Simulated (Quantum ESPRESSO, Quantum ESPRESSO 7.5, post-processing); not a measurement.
**1T-CdI2, 1 layer: k-mesh convergence**

Wanted: the cheapest sound input for 1T-CdI2, 1 layer, from a series that sets result against time.

Calculated with Quantum ESPRESSO 7.5; plane-wave DFT, PBE, SSSP efficiency pseudopotentials.

Report form: the programs' logs are mostly left out.

**1. The structure**

The cell holds 3 atoms: 2 I and 1 Cd. Cell: a = 4.330 Å, b = 4.330 Å, c = 19.423 Å, α = 90.0°, β = 90.0°, γ = 120.0°. It derives from CdI2. Vacuum lies along c.

**2. Ground state: 17×17×1 points**

The first run is the reference of the series.

Input file c0.in:

```
&control
  prefix = 'c0'
  outdir = './out'
  pseudo_dir = './pseudo'
  calculation = 'scf'
  tprnfor = .true.
/
&system
  ibrav = 0
  nat = 3
  ntyp = 2
  ecutwfc = 45
  ecutrho = 360
  occupations = 'smearing'
  smearing = 'fd'
  degauss = 0.004
  assume_isolated = 'esm'
  esm_bc = 'bc1'
/
&electrons
  conv_thr = 1e-07
  mixing_beta = 0.4
  electron_maxstep = 120
  mixing_mode = 'local-TF'
/
ATOMIC_SPECIES
  I   126.9045  I.pbe-n-kjpaw_psl.0.2.UPF
  Cd  112.4140  Cd.pbe-dn-rrkjus_psl.0.3.1.UPF
CELL_PARAMETERS angstrom
  4.33000000000000 0.00000000000000 0.00000000000000
  -2.16500000000000 3.74988999838662 0.00000000000000
  0.00000000000000 0.00000000000000 19.42293265830206
ATOMIC_POSITIONS crystal
  I   0.666666666667 0.333333333333 -0.062372987152
  Cd  0.000000000000 0.000000000000 0.000000000000
  I   0.333333333333 0.666666666667 0.062372987152
K_POINTS automatic
  17 17 1 0 0 0
```

The run is started by

```
$ OMP_NUM_THREADS=1 mpirun -n 4 pw.x -nk 4 -in c0.in > c0.out
```

Run time: 73 s. Hardware: 4 MPI ranks of Arm Neoverse V2, shared host; peak memory 1.4 GiB; 4.9 min of CPU time.

Numbers from this step:

- free energy: -11974.1683 eV
- Fermi energy: -4.744 eV
- valence top, on the run's zero: -6.113 eV
- conduction bottom, on the run's zero: -3.371 eV
- gap by band count: 2.742 eV
- vacuum line at the lower end of the cell, over the valence top: 6.113 eV
- vacuum line at the upper end of the cell, over the valence top: 6.113 eV

Electrostatic potential energy of an electron; zero at the highest filled level of the SCF mesh. Table of potential energy, planar mean by z:

| z (Å) | potential energy, planar mean (eV) |
| --- | --- |
| -9 | 6.11 |
| -8 | 6.11 |
| -7 | 6.11 |
| -6 | 6.11 |
| -5 | 6.11 |
| -4 | 6.10 |
| -3 | 5.83 |
| -2 | 3.11 |
| -1 | -2.79 |
| 0 | -7.42 |
| 1 | -2.79 |
| 2 | 3.11 |
| 3 | 5.83 |
| 4 | 6.10 |
| 5 | 6.11 |
| 6 | 6.11 |
| 7 | 6.11 |
| 8 | 6.11 |
| 9 | 6.11 |

The program's own clock; routines nest. Time by routine:

| routine | wall time (s) | calls |
| --- | --- | --- |
| PWSCF | 72.7 | 1 |
| electrons | 70.05 | 1 |
| c_bands | 47.55 | 16 |
| cegterg | 37.84 | 144 |
| h_psi | 28.73 | 1353 |
| fftw | 25.91 | 20792 |
| vloc_psi | 25.44 | 1353 |
| sum_band | 8.1 | 16 |
| mix_rho | 7.04 | 16 |
| ffts | 3.8 | 1754 |
| newd | 3.49 | 16 |
| v_of_rho | 3.43 | 16 |
| calbec | 1.98 | 1533 |
| init_run | 1.73 | 1 |

The vacuum levels are read from the outermost 0.7 Å of the cell on either side.

The run needed 15 iterations to bring the estimated error under 1e-07 Ry; the largest force on any atom, held or free, is 3.30 eV/Å, so this geometry is far from relaxed and its levels are not those of the real material.

Inside the slab this potential holds the local part of the pseudopotentials, which can be repulsive at the nuclei; only its value in the vacuum has a meaning of its own.

**3. Ground state: 12×12×1 points**

c1.in, as its differences from the input of step 2:

```diff
@@ -1,3 +1,3 @@
 &control
-  prefix = 'c0'
+  prefix = 'c1'
   outdir = './out'
@@ -37,2 +37,2 @@
 K_POINTS automatic
-  17 17 1 0 0 0
+  12 12 1 0 0 0
```

The run is started by

```
$ OMP_NUM_THREADS=1 mpirun -n 4 pw.x -nk 4 -in c1.in > c1.out
```

It took 47 s on 4 MPI ranks; peak memory 1.3 GiB; 3.1 min of CPU time.

Read from the output:

| Quantity | Value |
| --- | --- |
| Fermi energy | -4.611 eV |
| valence top, on the run's zero | -6.106 eV |
| conduction bottom, on the run's zero | -3.372 eV |
| gap by band count | 2.734 eV |
| vacuum line at the lower end of the cell, over the valence top | 6.106 eV |
| vacuum line at the upper end of the cell, over the valence top | 6.106 eV |

The program's own clock; routines nest. Time by routine:

| routine | wall time (s) | calls |
| --- | --- | --- |
| PWSCF | 46.55 | 1 |
| electrons | 44.29 | 1 |
| c_bands | 25.04 | 15 |
| cegterg | 20.18 | 75 |
| h_psi | 15.29 | 720 |
| fftw | 13.75 | 10945 |
| vloc_psi | 13.54 | 720 |
| mix_rho | 6.51 | 15 |
| sum_band | 5.88 | 15 |
| ffts | 3.51 | 1629 |
| newd | 3.25 | 15 |
| v_of_rho | 3.23 | 15 |
| fft | 1.53 | 205 |
| init_run | 1.42 | 1 |

Counted from each run's own zero (the valence top), the vacuum level differs from the first run's by -7 meV.

**4. SCF with pw.x: 9×9×1 points**

c2.in, as its differences from the input of step 3:

```diff
@@ -1,3 +1,3 @@
 &control
-  prefix = 'c1'
+  prefix = 'c2'
   outdir = './out'
@@ -37,2 +37,2 @@
 K_POINTS automatic
-  12 12 1 0 0 0
+  9 9 1 0 0 0
```

The run is started by

```
$ OMP_NUM_THREADS=1 mpirun -n 4 pw.x -nk 4 -in c2.in > c2.out
```

The job ended after 40 s (4 MPI ranks; peak memory 1.3 GiB; 2.6 min of CPU time).

This step gave:

| Item | Value |
| --- | --- |
| valence top, on the run's zero | -6.128 eV |
| conduction bottom, on the run's zero | -3.371 eV |
| gap by band count | 2.757 eV |
| vacuum line at the lower end of the cell, over the valence top | 6.128 eV |
| vacuum line at the upper end of the cell, over the valence top | 6.128 eV |

The program's own clock; routines nest. Time by routine:

| routine | wall time (s) | calls |
| --- | --- | --- |
| PWSCF | 39.03 | 1 |
| electrons | 36.94 | 1 |
| c_bands | 16.18 | 17 |
| cegterg | 12.66 | 51 |
| h_psi | 9.71 | 411 |
| fftw | 8.83 | 7055 |
| vloc_psi | 8.62 | 411 |
| mix_rho | 7.45 | 17 |
| sum_band | 5.56 | 17 |
| ffts | 4.03 | 1879 |
| newd | 3.64 | 17 |
| v_of_rho | 3.61 | 17 |
| fft | 1.71 | 231 |
| init_run | 1.29 | 1 |

Counted from each run's own zero (the valence top), the vacuum level differs from the first run's by +15 meV.

**5. SCF with pw.x: 6×6×1 points**

c3.in, as its differences from the input of step 4:

```diff
@@ -1,3 +1,3 @@
 &control
-  prefix = 'c2'
+  prefix = 'c3'
   outdir = './out'
@@ -37,2 +37,2 @@
 K_POINTS automatic
-  9 9 1 0 0 0
+  6 6 1 0 0 0
```

The run is started by

```
$ OMP_NUM_THREADS=1 mpirun -n 4 pw.x -nk 2 -in c3.in > c3.out
```

The job ended after 27 s (4 MPI ranks; peak memory 1.1 GiB).

Read from the output:

- free energy: -11974.1674 eV
- Fermi energy: -4.760 eV
- valence top, on the run's zero: -6.173 eV
- conduction bottom, on the run's zero: -3.370 eV
- gap by band count: 2.803 eV
- vacuum line at the lower end of the cell, over the valence top: 6.173 eV
- vacuum line at the upper end of the cell, over the valence top: 6.173 eV

The program's own clock; routines nest. Time by routine:

| routine | wall time (s) | calls |
| --- | --- | --- |
| PWSCF | 26.1 | 1 |
| electrons | 24.63 | 1 |
| c_bands | 10.42 | 17 |
| cegterg | 9.29 | 68 |
| h_psi | 7.32 | 558 |
| fftw | 6.94 | 9120 |
| vloc_psi | 6.6 | 558 |
| sum_band | 5.01 | 17 |
| mix_rho | 3.61 | 17 |
| newd | 3.51 | 17 |
| ffts | 2.01 | 1879 |
| v_of_rho | 1.79 | 17 |
| fft | 0.92 | 231 |
| init_run | 0.88 | 1 |

Counted from each run's own zero (the valence top), the vacuum level differs from the first run's by +59 meV.

**6. SCF with pw.x: 5×5×1 points**

c4.in, as its differences from the input of step 5:

```diff
@@ -1,3 +1,3 @@
 &control
-  prefix = 'c3'
+  prefix = 'c4'
   outdir = './out'
@@ -37,2 +37,2 @@
 K_POINTS automatic
-  6 6 1 0 0 0
+  5 5 1 0 0 0
```

The run is started by

```
$ OMP_NUM_THREADS=1 mpirun -n 4 pw.x -nk 2 -in c4.in > c4.out
```

Run time: 29 s. Hardware: 4 MPI ranks; peak memory 1.1 GiB; 1.9 min of CPU time.

This step gave:

```
free energy                                                    : -11974.1653 eV
Fermi energy                                                   : -4.545 eV
valence top, on the run's zero                                 : -6.165 eV
conduction bottom, on the run's zero                           : -3.369 eV
gap by band count                                              : 2.796 eV
vacuum line at the lower end of the cell, over the valence top : 6.165 eV
vacuum line at the upper end of the cell, over the valence top : 6.165 eV
```

The program's own clock; routines nest. Time by routine:

| routine | wall time (s) | calls |
| --- | --- | --- |
| PWSCF | 28.47 | 1 |
| electrons | 27.05 | 1 |
| c_bands | 9.59 | 21 |
| cegterg | 8.89 | 63 |
| h_psi | 6.99 | 500 |
| fftw | 6.62 | 8619 |
| vloc_psi | 6.31 | 500 |
| sum_band | 5.87 | 21 |
| mix_rho | 4.66 | 21 |
| newd | 4.31 | 21 |
| ffts | 2.58 | 2379 |
| v_of_rho | 2.18 | 21 |
| fft | 1.14 | 283 |
| init_run | 0.82 | 1 |

Counted from each run's own zero (the valence top), the vacuum level differs from the first run's by +52 meV.

**7. Ground state: 3×3×1 points**

c5.in, as its differences from the input of step 6:

```diff
@@ -1,3 +1,3 @@
 &control
-  prefix = 'c4'
+  prefix = 'c5'
   outdir = './out'
@@ -37,2 +37,2 @@
 K_POINTS automatic
-  5 5 1 0 0 0
+  3 3 1 0 0 0
```

The run is started by

```
$ OMP_NUM_THREADS=1 mpirun -n 4 pw.x -nk 1 -in c5.in > c5.out
```

Elapsed: 17 s, on 4 MPI ranks; peak memory 1 GiB; 66 s of CPU time.

Numbers from this step:

| Quantity | Value |
| --- | --- |
| free energy | -11974.1078 eV |
| Fermi energy | -4.564 eV |
| valence top, on the run's zero | -6.158 eV |
| conduction bottom, on the run's zero | -3.325 eV |
| gap by band count | 2.833 eV |
| vacuum line at the lower end of the cell, over the valence top | 6.158 eV |
| vacuum line at the upper end of the cell, over the valence top | 6.158 eV |

The program's own clock; routines nest. Time by routine:

| routine | wall time (s) | calls |
| --- | --- | --- |
| PWSCF | 15.98 | 1 |
| electrons | 14.9 | 1 |
| sum_band | 4.34 | 17 |
| c_bands | 3.91 | 17 |
| cegterg | 3.83 | 51 |
| newd | 3.55 | 17 |
| h_psi | 2.97 | 426 |
| fftw | 2.8 | 7027 |
| vloc_psi | 2.68 | 426 |
| mix_rho | 1.96 | 17 |
| ffts | 1.06 | 1879 |
| v_of_rho | 0.87 | 17 |
| init_run | 0.59 | 1 |
| PAW_pot | 0.51 | 17 |

Counted from each run's own zero (the valence top), the vacuum level differs from the first run's by +45 meV.

**8. The series side by side**

All levels:

| level | vacuum level over the valence top (eV) | its change from the first (meV) | energy from the first (meV an atom) | SCF iterations | wall time (s) | peak memory (GiB) | CPU time (s) |
| --- | --- | --- | --- | --- | --- | --- | --- |
| 17×17×1 points | 6.113 | 0 | 0 | 15 | 73.25 | 1.35 | 292.6 |
| 12×12×1 points | 6.106 | -7.393 | 0.003084 | 14 | 47.1 | 1.31 | 188 |
| 9×9×1 points | 6.128 | 15.13 | 0.01147 | 16 | 39.59 | 1.29 | 157.9 |
| 6×6×1 points | 6.173 | 59.48 | 0.3011 | 16 | 26.65 | 1.1 | 106.2 |
| 5×5×1 points | 6.165 | 51.82 | 0.9986 | 20 | 29.02 | 1.05 | 115.7 |
| 3×3×1 points | 6.158 | 44.77 | 20.19 | 16 | 16.53 | 1.01 | 65.75 |

**9. Summary of results**

| Property | Result |
| --- | --- |
| vacuum level over the valence top, 17×17×1 points | 6.113 eV |
| cheapest step of the main series that, with all steps before it, keeps the vacuum level within 20 meV of the first | 9×9×1 points: +15 meV, 2.6 min of CPU time against 4.9 min |
| setting with the largest shift of the level | 6×6×1 points: +59 meV |

What this shows: The cheapest step of the main series that, with all steps before it, keeps the vacuum level within 20 meV of the first is 9×9×1 points: +15 meV, 2.6 min of CPU time against 4.9 min. Over the series the energy moves by up to 20.2 meV an atom and the vacuum level by up to 59 meV. The error doesn't fall steadily with the mesh. The zero is the highest filled level on the mesh, so the level hangs on whether a mesh holds the k-point of the valence top. The times come from a shared host and are rough. Peak memory is sampled during the run and can miss the peak. The geometry is as built, not relaxed.

[Logs are printed without paths, hosts, clocks, repeated set-up lines and the standing remarks that a program may print on its own settings, such as how far it seeks lower states.]

[Hosts, paths, dates, database ids (printed as entryN), source tags and the programs' standing remarks are cut or masked in the printed files.]

[Maps of the electrostatic potential energy from the unnamed code leave out the sawtooth potential of an applied field or a dipole correction, so their vacuum need not be flat; planar profiles and work functions include it.]
